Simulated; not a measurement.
# Decaying states in the gap of Cs2SnN2

A new crystal, Cs2SnN2: structure, gap and complex bands. It is built by putting Cs for Li, Sn for Hf in the Li2HfN2 structure of space group P-3m1, with the volume rescaled by atomic radii. The parent structure comes from the Materials Project.

Main program and level: unnamed code; LDA DFT, plane waves, PAW files, in the first sound run; inputs show where later runs differ.

Report form: the programs' logs are mostly left out.

The structure was built from a prototype and need not be the compound's stable phase.

### Step 1. Set-up

Symmetry: P-3m1, No. 164, trigonal system. Conventional cell: a = 3.938 Å, b = 3.938 Å, c = 6.598 Å, α = 90.00°, β = 90.00°, γ = 120.00°. Nearest to Cs lie 4 N at 2.51 to 2.62 Å and 3 Cs at 2.75 Å. Nearest to Sn lie 6 N at 2.70 Å. N has 4 Cs at 2.51 to 2.62 Å and 3 Sn at 2.70 Å nearest. It derives from Li2HfN2. Cs for Li, Sn for Hf in the Li2HfN2 structure of space group P-3m1. Farther neighbours and most contacts between anions are not listed.

### Step 2. Relaxing the new crystal

The substituted atoms don't fit the parent's cell, so cell and atoms relax together. A small smearing keeps the run stable in case the gap closes on the way.

Contents of input.yaml:

```yaml
crystal:
  lattice:
    - [3.9378123599, 0.0, 0.0]
    - [-1.9689061799, 3.410245539, 0.0]
    - [0.0, 0.0, 6.5975601291]
  atoms:
    - { symbol: Cs, position: [0.6666666667, 0.3333333333, 0.38278857] }
    - { symbol: Cs, position: [0.3333333333, 0.6666666667, 0.61721143] }
    - { symbol: Sn, position: [0.0, 0.0, 0.0] }
    - { symbol: "N", position: [0.6666666667, 0.3333333333, 0.77938486] }
    - { symbol: "N", position: [0.3333333333, 0.6666666667, 0.22061514] }
kpoints:
  mp_grid: { grid: [6, 6, 4] }
scf:
  occupations: { method: gaussian, width: 0.03 }
hamiltonian:
  xc: lda
output:
  forces: true
  stress: true
relax:
  f_tol: 0.02
  max_steps: 60
  cell: {}
```

Run with:

```bash
$ dft run input.yaml --threads 2 --pin off --max-ram 4096MiB --backend cpu --events-out ev --progress --plain --runs-dir out
```

Elapsed: 46 s, on 2 threads of Intel Xeon Platinum 8175M at 2.50GHz (Skylake/Cascade Lake), shared host; peak memory 0.48 GiB; 87 s of CPU time.

Relaxation path (22 of 25):

| step | energy less that of the first step (eV) | largest force component (eV/Å) | pressure (GPa) | volume (Å³) |
| --- | --- | --- | --- | --- |
| 1 | 0.0000 | 5.7312 | 24.87 | 88.60 |
| 2 | -2.8282 | 2.6825 | 9.28 | 95.20 |
| 3 | -4.1391 | 1.7178 | 4.00 | 97.53 |
| 4 | -4.9836 | 0.8015 | 1.18 | 98.58 |
| 6 | -5.8497 | 0.2451 | -0.81 | 98.21 |
| 7 | -6.1598 | 0.2900 | 1.34 | 94.77 |
| 8 | -6.2709 | 0.2410 | -0.73 | 94.60 |
| 9 | -6.1574 | 0.8898 | 3.46 | 90.17 |
| 10 | -6.2805 | 0.0134 | 0.07 | 93.81 |
| 11 | -6.2804 | 0.0025 | -0.04 | 93.88 |
| 12 | -6.2805 | 0.0022 | 0.01 | 93.83 |
| 14 | -6.8525 | 0.0216 | 1.83 | 96.11 |
| 15 | -6.9204 | 0.0765 | 0.84 | 98.77 |
| 16 | -6.9318 | 0.0514 | 0.11 | 101.64 |
| 17 | -6.9328 | 0.0044 | -0.06 | 101.49 |
| 18 | -6.9329 | 0.0002 | -0.01 | 101.43 |
| 19* | -6.9714 | 0.0022 | 0.18 | 101.43 |
| 20 | -6.9737 | 0.0063 | 0.05 | 103.12 |
| 22 | -6.9726 | 0.0004 | 0.00 | 103.88 |
| 23* | -6.9780 | 0.0003 | 0.01 | 103.88 |
| 24 | -6.9775 | 0.0035 | 0.00 | 104.27 |
| 25* | -6.9782 | 0.0035 | 0.00 | 104.27 |

Relaxation steps marked * repeat the geometry before them on a plane-wave basis chosen anew for their cell, so energy and pressure can jump there. Other such steps can lie between the rows shown. Relaxation step 9 was tried and not accepted.

The run keeps the 12 symmetry operations that it works with, so distortions that break them were not tested.

| cell as run | before | after | change |
| --- | --- | --- | --- |
| a (Å) | 3.938 | 3.464 | -12.0 % |
| b (Å) | 3.938 | 3.464 | -12.0 % |
| c (Å) | 6.598 | 10.032 | +52.1 % |
| volume (Å³/atom) | 17.72 | 20.85 | +17.7 % |

The atoms that moved most (Å, as changes of fractional coordinates times the final cell):

| atom | dx | dy | dz | length |
| --- | --- | --- | --- | --- |
| N4 | 0.000 | 0.000 | 1.091 | 1.091 |
| N5 | 0.000 | 0.000 | -1.091 | 1.091 |
| Cs2 | 0.000 | 0.000 | 0.814 | 0.814 |
| Cs1 | 0.000 | 0.000 | -0.814 | 0.814 |

The relaxed structure:

```xyz
5
Lattice="3.4644 0.0000 0.0000 -1.7322 3.0002 0.0000 0.0000 0.0000 10.0321" Properties=species:S:1:pos:R:3 pbc="T T T"
Cs    1.7322    1.0001    3.0265
Cs    0.0000    2.0002    7.0056
Sn    0.0000    0.0000    0.0000
N     1.7322    1.0001    8.9102
N     0.0000    2.0002    1.1219
```

This step gave:

```
free energy  : -17636.0099 eV
Fermi energy : 10.54 eV
pressure     : 0.004944 GPa
```

The largest force component on a free atom ends at 0.0035 eV/Å.

### Step 3. The bulk crystal and its band edges

The energy window and the wavevectors of the next steps follow from the band edges, so these are searched first, off the mesh as well.

Contents of input.yaml:

```yaml
crystal:
  lattice:
    - [3.4643778904, 0.0, 0.0]
    - [-1.7321889452, 3.0002392614, 0.0]
    - [0.0, 0.0, 10.0321264574]
  atoms:
    - { symbol: Cs, position: [0.6666666667, 0.3333333333, 0.3016831524] }
    - { symbol: Cs, position: [0.3333333333, 0.6666666667, 0.6983168476] }
    - { symbol: Sn, position: [0.0, 0.0, 0.0] }
    - { symbol: "N", position: [0.6666666667, 0.3333333333, 0.8881681458] }
    - { symbol: "N", position: [0.3333333333, 0.6666666667, 0.1118318542] }
kpoints:
  mp_grid: { grid: [8, 8, 4] }
  band_path: { path: [VBM, CBM], npoints: 30 }
scf:
  occupations: { method: fixed }
hamiltonian:
  xc: lda
output:
  eigenvalues: true
  write_potential: true
  write_density: true
  volumetric_format: npy
  elf: true
```

Run time: 10 s. Hardware: 2 threads; peak memory 0.46 GiB; 20 s of CPU time.

Numbers from this step:

```
free energy         : -17636.0151 eV
Fermi energy        : 10.35 eV
gap on the k-mesh   : 0.3761 eV
gap on path         : 0.3562 eV, by band count; negative where bands overlap
direct gap on path  : 0.5172 eV
edge places on path : 0, 0.3212 1/A along the path
```

Electronic bands along the path, in eV, zero at the Fermi level (highest filled level under fixed occupations); v1 is the highest filled band, c1 the lowest empty one:

| point | v4 | v3 | v2 | v1 | c1 | c2 | c3 | c4 |
| --- | --- | --- | --- | --- | --- | --- | --- | --- |
| VBM | -1.55 | -0.72 | -0.61 | 0.02 | 1.19 | 2.77 | 3.07 | 3.44 |
| halfway | -1.12 | -0.60 | -0.53 | -0.06 | 0.75 | 2.54 | 2.60 | 3.24 |
| CBM | -0.87 | -0.54 | -0.54 | -0.14 | 0.38 | 2.39 | 2.42 | 3.26 |

ELF in the ac plane at fractional y = 0.333, with atoms of Cs and N within 0.2 Å of it. It is the smooth field of the valence electrons, not physical close to the nuclei.

Values, 24 rows by 14 columns, each cell a mean:
```
0.21 0.21 0.22 0.22 0.21 0.25 0.38 0.59 0.70 0.73 0.72 0.64 0.48 0.30
0.31 0.21 0.19 0.20 0.27 0.45 0.68 0.79 0.72 0.60 0.66 0.78 0.76 0.58
0.39 0.20 0.14 0.16 0.31 0.55 0.76 0.76 0.49 0.18 0.32 0.69 0.79 0.68
0.25 0.11 0.08 0.09 0.19 0.41 0.66 0.81 0.78 0.71 0.74 0.81 0.75 0.55
0.15 0.18 0.22 0.20 0.16 0.18 0.33 0.60 0.75 0.81 0.79 0.67 0.45 0.24
0.43 0.60 0.68 0.65 0.50 0.31 0.18 0.20 0.31 0.39 0.36 0.24 0.17 0.22
0.74 0.84 0.86 0.85 0.79 0.61 0.34 0.12 0.08 0.08 0.08 0.10 0.22 0.47
0.81 0.87 0.88 0.88 0.84 0.71 0.46 0.15 0.05 0.03 0.04 0.10 0.30 0.59
0.73 0.80 0.83 0.82 0.76 0.62 0.39 0.13 0.05 0.03 0.03 0.09 0.25 0.51
0.47 0.57 0.62 0.60 0.52 0.38 0.21 0.08 0.04 0.02 0.03 0.06 0.14 0.29
0.16 0.22 0.25 0.24 0.18 0.12 0.07 0.04 0.03 0.02 0.03 0.03 0.05 0.09
0.04 0.05 0.06 0.05 0.05 0.04 0.04 0.04 0.05 0.06 0.05 0.05 0.04 0.04
0.06 0.04 0.03 0.04 0.05 0.09 0.15 0.24 0.29 0.32 0.31 0.26 0.19 0.12
0.25 0.10 0.05 0.07 0.18 0.37 0.54 0.66 0.72 0.74 0.73 0.69 0.60 0.47
0.53 0.22 0.07 0.12 0.41 0.69 0.82 0.86 0.85 0.84 0.84 0.86 0.84 0.77
0.70 0.33 0.09 0.17 0.57 0.82 0.88 0.77 0.51 0.32 0.39 0.68 0.85 0.87
0.72 0.32 0.09 0.17 0.58 0.83 0.86 0.58 0.13 0.02 0.03 0.38 0.78 0.87
0.53 0.20 0.07 0.11 0.39 0.71 0.85 0.77 0.53 0.35 0.42 0.69 0.84 0.82
0.21 0.13 0.13 0.13 0.16 0.35 0.61 0.81 0.85 0.86 0.86 0.83 0.72 0.49
0.19 0.32 0.42 0.38 0.24 0.15 0.17 0.33 0.47 0.55 0.52 0.38 0.23 0.14
0.41 0.56 0.63 0.60 0.47 0.29 0.14 0.07 0.06 0.07 0.07 0.06 0.09 0.20
0.43 0.53 0.58 0.56 0.48 0.34 0.19 0.07 0.04 0.02 0.03 0.06 0.13 0.26
0.27 0.31 0.32 0.32 0.29 0.23 0.16 0.09 0.06 0.06 0.06 0.08 0.12 0.19
0.20 0.22 0.23 0.23 0.21 0.18 0.17 0.20 0.25 0.29 0.28 0.22 0.18 0.17
```
Columns run along a (3.5 Å), rows up along c (10.0 Å). Atoms in or near the plane, at fractional coordinates: Cs at (0.67, 0.30), N at (0.67, 0.89).

Valence density in the ac plane at fractional y = 0.333, with atoms of Cs and N within 0.2 Å of it. It is the smooth field of the valence electrons, not physical close to the nuclei.

Ten steps, logarithmic in the rise over the least value, from '_' (0.0 e/Å³) to '@' (3.6 e/Å³), each cell a mean:
```
====++++======++******++++==
====--======**##%%@@@@%%**++
==--::----==**%%@@@@@@@@##++
--::::::--==++##%%@@@@%%**++
------------==++******++==--
==++++++====----------------
++******++====::::::::::--==
++******++++==::......::--==
==++++++====--::..__....::--
----------::....________..::
............________________
____________________________
____________....::::::......
....____..::--====++====--::
--::....--==++**######****++
==--::::==++######****####**
++--::--==**####++::==**##**
==--::::==++**####****####**
----::::--==++**######****++
--------------==========----
====++====--::::::::::::::--
==++++++====--::........::--
==++++++====--::::....::::--
==++++++++==--------------==
```
Columns run along a (3.5 Å), rows up along c (10.0 Å). Atoms in or near the plane, at fractional coordinates: Cs at (0.67, 0.30), N at (0.67, 0.89).

Electrostatic potential energy in the ac plane at fractional y = 0.333, with atoms of Cs and N within 0.2 Å of it. With pseudopotentials it is smooth inside the atoms' cores, unlike the true potential.

Ten even steps from '_' (-17 eV) to '@' (14 eV), each cell a mean:
```
##**++++##%%@@@@%%##%%@@@@%%
%%%%##%%%%@@%%==______::##@@
@@@@@@@@@@@@%%..________++@@
@@@@@@@@@@@@@@++......--%%@@
@@%%%%%%%%@@@@@@@@%%%%@@@@@@
##******##%%%%@@@@@@@@@@@@%%
++==----++**##%%@@@@@@%%%%##
++------==**##%%%%%%%%%%%%##
##**++****##%%%%%%%%%%%%%%##
%%%%%%%%%%%%%%%%@@@@@@%%%%%%
@@%%%%%%@@@@@@@@@@@@@@@@@@@@
@@@@@@@@@@@@@@@@@@@@@@@@@@@@
@@@@@@@@@@@@@@%%%%%%%%%%@@@@
%%@@@@@@%%%%%%##******##%%%%
%%%%%%%%%%##++::......::==**
**%%%%%%##==..____________--
**##%%%%**--____..::..____..
##%%%%%%##++..____....____--
%%@@@@@@%%##++::......::==**
@@@@@@@@@@@@%%####****##%%@@
@@@@@@@@@@@@@@@@@@@@@@@@@@@@
@@@@%%%%@@@@@@@@@@@@@@@@@@@@
%%########%%@@@@@@@@@@@@@@@@
##++==++**##%%@@@@@@@@@@@@%%
```
Columns run along a (3.5 Å; values clipped at the 3rd and 97th percentile), rows up along c (10.0 Å). Atoms in or near the plane, at fractional coordinates: Cs at (0.67, 0.30), N at (0.67, 0.89).

The searched edges give 0.356 eV, against 0.376 eV on the mesh.

[end of part 1 of 3]

[Logs are printed without paths, hosts, clocks, repeated set-up lines and the standing remarks that a program may print on its own settings, such as how far it seeks lower states.]

[Hosts, paths, dates, database ids (printed as entryN), source tags and the programs' standing remarks are cut or masked in the printed files.]

[New means built here by substitution; the compound itself may be known and measured.]
